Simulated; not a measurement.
**PtSe2/PtSe2 (1T bilayer): band gap by G0W0 on PBE**

Wanted: the fundamental gap of PtSe2/PtSe2 (1T bilayer) with a many-body correction, and what it costs.

Program: an electronic-structure code. Level of theory: PBE, then G0W0 on it, plane waves, PAW. Results are calculated unless marked as measured.

Most raw output is cut from this account.

## Step 1: The structure

The cell holds 6 atoms: 2 Pt and 4 Se. Cell: a = 3.710 Å, b = 3.710 Å, c = 39.600 Å, α = 90.0°, β = 90.0°, γ = 120.0°. Regions: layer 1 (PtSe2), 3 atoms (1 Pt and 2 Se); layer 2 (PtSe2), 3 atoms (1 Pt and 2 Se). Vacuum lies along c.

Coordinates:

```cif
data_structure
_symmetry_space_group_name_H-M 'P 1'
_symmetry_Int_Tables_number 1
_cell_length_a 3.7096
_cell_length_b 3.7096
_cell_length_c 39.6000
_cell_angle_alpha 90.000
_cell_angle_beta 90.000
_cell_angle_gamma 120.000
_cell_volume 471.93
loop_
_atom_site_label
_atom_site_type_symbol
_atom_site_fract_x
_atom_site_fract_y
_atom_site_fract_z
_atom_site_occupancy
Pt1 Pt 0.00000 0.00000 0.42985 1
Se2 Se 0.33333 0.66667 0.46313 1
Se3 Se 0.66667 0.33333 0.39635 1
Pt4 Pt 0.33333 0.66667 0.57015 1
Se5 Se 0.66667 0.33333 0.60365 1
Se6 Se 0.00000 0.00000 0.53687 1
```

The structure was relaxed with PBE-D3(BJ). The runs that relaxed it are not among those shown. Spin-orbit coupling is left out unless a step names it. The default PAW set here is soft_2. Its files were made with PBE. The Coulomb interaction is cut off across the vacuum.

## Step 2: Bands along the symmetry lines

The cheap functional maps the bands first; the places of the edges decide which points the dearer methods must see.

This step: DFT, PBE, plane waves, PAW.

Input file input.yaml:

```yaml
crystal:
  lattice:
    - [3.7095733006, 0.0, 0.0]
    - [-1.8547866503, 3.2125847155, 0.0]
    - [0.0, 0.0, 39.6]
  atoms:
    - { symbol: Pt, position: [0.0, 0.0, 0.429850082] }
    - { symbol: Se, position: [0.3333333333, 0.6666666667, 0.4631258126] }
    - { symbol: Se, position: [0.6666666667, 0.3333333333, 0.3963541962] }
    - { symbol: Pt, position: [0.3333333333, 0.6666666667, 0.570149918] }
    - { symbol: Se, position: [0.6666666667, 0.3333333333, 0.6036458038] }
    - { symbol: Se, position: [0.0, 0.0, 0.5368741874] }
  periodic: [true, true, false]
kpoints:
  mp_grid: { grid: [6, 6, 1] }
  band_path:
    path:
      - [0, 0, 0]
      - [0.5, 0, 0]
      - [0.3333333333333, 0.3333333333333, 0]
      - [0, 0, 0]
    npoints: 10
hamiltonian:
  xc: pbe
scf:
  occupations: { method: fermi_dirac, width: 0.02 }
  n_extra_bands: 6
output:
  eigenvalues: true
  write_density: true
  write_potential: true
  elf: true
  volumetric_format: npy
```

Started as:

```console
$ dft run input.yaml --threads 8 --pin off --max-ram 17510MiB --backend cpu --events-out ev --progress --plain --runs-dir out
```

Elapsed: 3.8 s, on 8 threads of Arm Neoverse V2, shared host; peak memory 1.4 GiB.

Numbers from this step:

```yaml
filled_bands: 50
gap: 0.6602 eV
valence_top_at: k = (0.067, 0.067, 0.000)
conduction_bottom_at: k = (0.250, 0.000, 0.000)
least_direct_gap: 1.104 eV
cell_height: 39.6 Å
thickness_between_outer_atoms: 8.209 Å
ionisation_potential_top_face: 5.137 eV
electron_affinity_top_face: 4.477 eV
```

The gap is indirect, with the least direct gap 0.44 eV higher.

The electronic bands at the labelled points (eV, zero at the top of the highest nominally filled band):

```tsv
point	band 47	band 48	band 49	band 50	band 51	band 52	band 53	band 54
Γ	-0.63	-0.49	-0.49	-0.36	2.34	2.34	2.47	2.47
halfway	-0.99	-0.97	-0.82	-0.59	0.66	1.37	1.87	2.13
M	-2.45	-2.27	-2.23	-1.77	1.60	1.96	2.16	2.33
halfway	-1.92	-1.63	-1.57	-1.45	1.12	1.33	1.77	1.90
K	-1.58	-1.48	-1.48	-1.48	0.86	1.22	1.22	1.59
halfway	-1.41	-1.10	-0.71	-0.49	0.97	1.14	1.37	1.79
Γ	-0.63	-0.49	-0.49	-0.36	2.34	2.34	2.47	2.47
```

Valence density in the ca plane at fractional y = 0.000, with atoms of Pt and Se within 0.2 Å of it. It is the smooth field of the valence electrons, not physical close to the nuclei.

Ten steps, logarithmic in the rise over the least value, from '0' (0 e/Å³) to '9' (31 e/Å³), each cell a mean:
```
00000000000000000000024676420000024886210000
00000000000000000000013455310000012443210000
00000000000000000000111222111000001121111111
00000000000000000001111111111100000011111111
00000000000000000001111101111100000001122222
00000000000000000001111111111100000001122221
00000000000000000000111111111000000111111111
00000000000000000000012343210000012232111000
00000000000000000000014666410000013674210000
00000000000000000000025777520000025997210000
```
Columns run along c (16.0 Å, from fractional 0.21 to 0.62 of the cell), rows up along a (3.7 Å). Atoms in or near the plane, at fractional coordinates: Pt at (0.43, 0.00), Se at (0.54, 0.00).

Electrostatic potential energy in the ca plane at fractional y = 0.000, with atoms of Pt and Se within 0.2 Å of it. With pseudopotentials it is smooth inside the atoms' cores, unlike the true potential.

Values in eV, 6 rows by 16 columns, each cell a mean:
```
  0   0   0   0   0   0  -1  -5 -38 -33  -3  -2 -18 -21  -6  -2
  0   0   0   0   0   0  -1  -4 -14 -12  -4  -1  -7 -12  -5  -4
  0   0   0   0   0   0  -2  -8  -5  -5  -7  -2  -2  -4 -10  -9
  0   0   0   0   0   0  -2  -7  -5  -6  -6  -2  -2  -5  -9  -7
  0   0   0   0   0   0  -1  -4 -23 -19  -3  -1 -12 -18  -5  -3
  0   0   0   0   0   0   0  -5 -40 -36  -3  -2 -17 -19  -7  -1
```
Columns run along c (16.0 Å, from fractional 0.21 to 0.62 of the cell; values clipped at the 3rd and 97th percentile), rows up along a (3.7 Å). Atoms in or near the plane, at fractional coordinates: Pt at (0.43, 0.00), Se at (0.54, 0.00).

## Step 3: One-shot GW

G0W0 replaces the xc potential by the self-energy, built once from these orbitals. Only a window of levels is corrected, while the sums run over the empty bands that the input names.

This step: G0W0 on PBE, plane waves, PAW.

input.yaml, the sections that differ from step 2:

```yaml
kpoints:
  mp_grid: { grid: [6, 6, 1] }
scf:
  occupations: { method: fixed }
  convergence: { dr2_threshold: 1.0e-10 }
gw:
  n_empty_bands: 696
  ecut_chi: 75.0
  qp_bands: [v2, c2]
  qp_kpoints: band_edges
  screening: { model: contour_deformation }
# crystal, hamiltonian: as in step 2
# output: removed
```

The job ended after 5.7 min (8 threads; peak memory 11 GiB; 44 min of CPU time).

Numbers from this step:

```
bands summed                                 : 746
plane waves in the screening matrix          : 745
q-points in the mesh                         : 36
G0W0 gap on the mesh                         : 1.510 eV
k of the valence top                         : 0, 0.1667, 0
k of the conduction bottom                   : 0.3333, 0.3333, 0
starting gap on the mesh                     : 0.9544 eV
Z at the valence top                         : 0.7179
Z at the conduction bottom                   : 0.7215
least direct G0W0 gap on the computed points : 1.715 eV
```

The gap on the mesh goes from 0.95 eV to 1.51 eV, a correction of +0.56 eV. Between the two edge states, bare exchange in place of the xc potential would open the gap by 4.79 eV, and correlation takes back 4.24 eV. The start differs from the 0.66 eV found before because this mesh misses an edge.

Limits: finite bands, cutoff and mesh; coarse mesh for a sheet; no spin polarisation; d states lean on the start; no spin-orbit coupling. v1 is the top filled band, c1 the lowest empty one. The levels before and after the correction (eV, zero at the valence-band top of each column):

```tsv
	conduction bottom	valence top
Kohn-Sham	0.95	0.00
G0W0	1.51	0.00
```

```tsv
	level	occupation	energy (eV)
Kohn-Sham	(0 0.167 0) v2	2	-0.449
Kohn-Sham	(0 0.167 0) v1	2	0.000
Kohn-Sham	(0 0.167 0) c1	0	1.141
Kohn-Sham	(0 0.167 0) c2	0	1.438
Kohn-Sham	(0.333 0.333 0) v2-v1	2	-1.383
Kohn-Sham	(0.333 0.333 0) c1	0	0.954
Kohn-Sham	(0.333 0.333 0) c2	0	1.316
G0W0	(0 0.167 0) v2	2	-0.494
G0W0	(0 0.167 0) v1	2	0.000
G0W0	(0 0.167 0) c1	0	1.715
G0W0	(0 0.167 0) c2	0	2.029
G0W0	(0.333 0.333 0) v2-v1	2	-1.431
G0W0	(0.333 0.333 0) c1	0	1.510
G0W0	(0.333 0.333 0) c2	0	1.935
```

The parts of the quasiparticle energy at the two band edges (eV; QP = start + Σx + Σc − Vxc):

```tsv
run	edge	start	Σx	Σc	Vxc	Z	QP
G0W0	valence top	-5.23	-19.17	1.42	-17.56	0.72	-5.43
G0W0	conduction bottom	-4.28	-15.35	-2.81	-18.52	0.72	-3.92
```

## Step 4: What spin-orbit coupling does to the gap

The many-body steps leave out spin-orbit coupling, so its effect is taken from a two-component run, with twice the bands.

This step: DFT, PBE with spin-orbit coupling, plane waves, PAW.

input.yaml, the sections that differ from step 3:

```yaml
kpoints:
  mp_grid: { grid: [6, 6, 1] }
  band_path:
    path:
      - [0.0, 0.0, 0.0]
      - [0.5, 0.0, 0.0]
      - [0.3333333333, 0.3333333333, 0.0]
      - [0.0666666667, 0.0666666667, 0.0]
      - [0.25, 0.0, 0.0]
      - [0.2, 0.0, 0.0]
    npoints: 1
scf:
  occupations: { method: fermi_dirac, width: 0.02 }
  n_extra_bands: 12
magnetization:
  noncollinear: true
  spin_orbit: true
output:
  eigenvalues: true
# crystal, hamiltonian: as in step 3
# gw: removed
```

It took 26 s on 8 threads; peak memory 4 GiB; 3.3 min of CPU time.

Numbers from this step:

```yaml
gap: 0.6424 eV
valence_top_at: k = (0.067, 0.067, 0.000)
conduction_bottom_at: k = (0.250, 0.000, 0.000)
least_direct_gap: 1.035 eV
cell_height: 39.6 Å
thickness_between_outer_atoms: 8.209 Å
ionisation_potential_top_face: 5.091 eV
electron_affinity_top_face: 4.448 eV
```

The gap stands −0.02 eV against PBE.

With spin-orbit coupling the PBE gap goes from 0.660 eV to 0.642 eV, a change of −0.018 eV, read at the same corners and edge points and on the mesh. Added to the G0W0 gap, 1.510 eV, it gives 1.493 eV.

## Step 5: Summary of results

```json
{"PBE gap": "0.66 eV, indirect", "G0W0 gap on the mesh": "1.51 eV, from k = (0.000, 0.167, 0.000) to k = (0.333, 0.333, 0.000)", "with the spin-orbit change": "1.49 eV", "GW settings": "6×6×1 mesh, 696 empty bands, screening to 75 eV", "known limits": "not at the basis limit; coarse mesh for a sheet; no spin polarisation; d states lean on the start"}
```

**Reading.** The starting gap on the GW mesh lies 0.29 eV above that of the first step, which used other files or more points, so the gap over the zone is lower by roughly that much. The correction moves the gap on the mesh from 0.95 eV to 1.51 eV (+0.56 eV): the valence edge shifts by −0.19 eV and the conduction edge by +0.36 eV on the run's own scale; in a sheet such absolute shifts are far from their band limit. Z is 0.72 and 0.72 at the edges, as usual for well-defined quasiparticles. The GW step took 5.7 min, about 90 times the 3.8 s of the PBE step. The run is at finite bands, cutoff and mesh; with a second rung (331 bands and 41 eV gave 1.44 eV, 746 bands and 75 eV 1.51 eV), a line in one over the bands estimates the limit at 1.57 eV on this mesh. The mesh in the plane is coarse for a sheet; gap and any exciton binding can still move on denser ones. The runs have no spin polarisation. For a closed low-spin shell that is the natural state; where a d or f shell is open it is a constraint, and the gap is then not the crystal's own. With d states at the gap, one-shot GW leans hard on its start.

[Paths, hosts, dates, memory and timing lines, banners, echoed tables and standing remarks are left out of the program output.]

[Logs are printed without paths, hosts, clocks, repeated set-up lines and the standing remarks that a program may print on its own settings, such as how far it seeks lower states.]

[Runs of the session that timed out or met a known fault of the program may be left out.]

[Cells called generated may have been cut or substituted from an entry of the Crystallography Open Database or the Materials Project.]

[Hosts, paths, dates, database ids (printed as entryN), source tags and the programs' standing remarks are cut or masked in the printed files.]
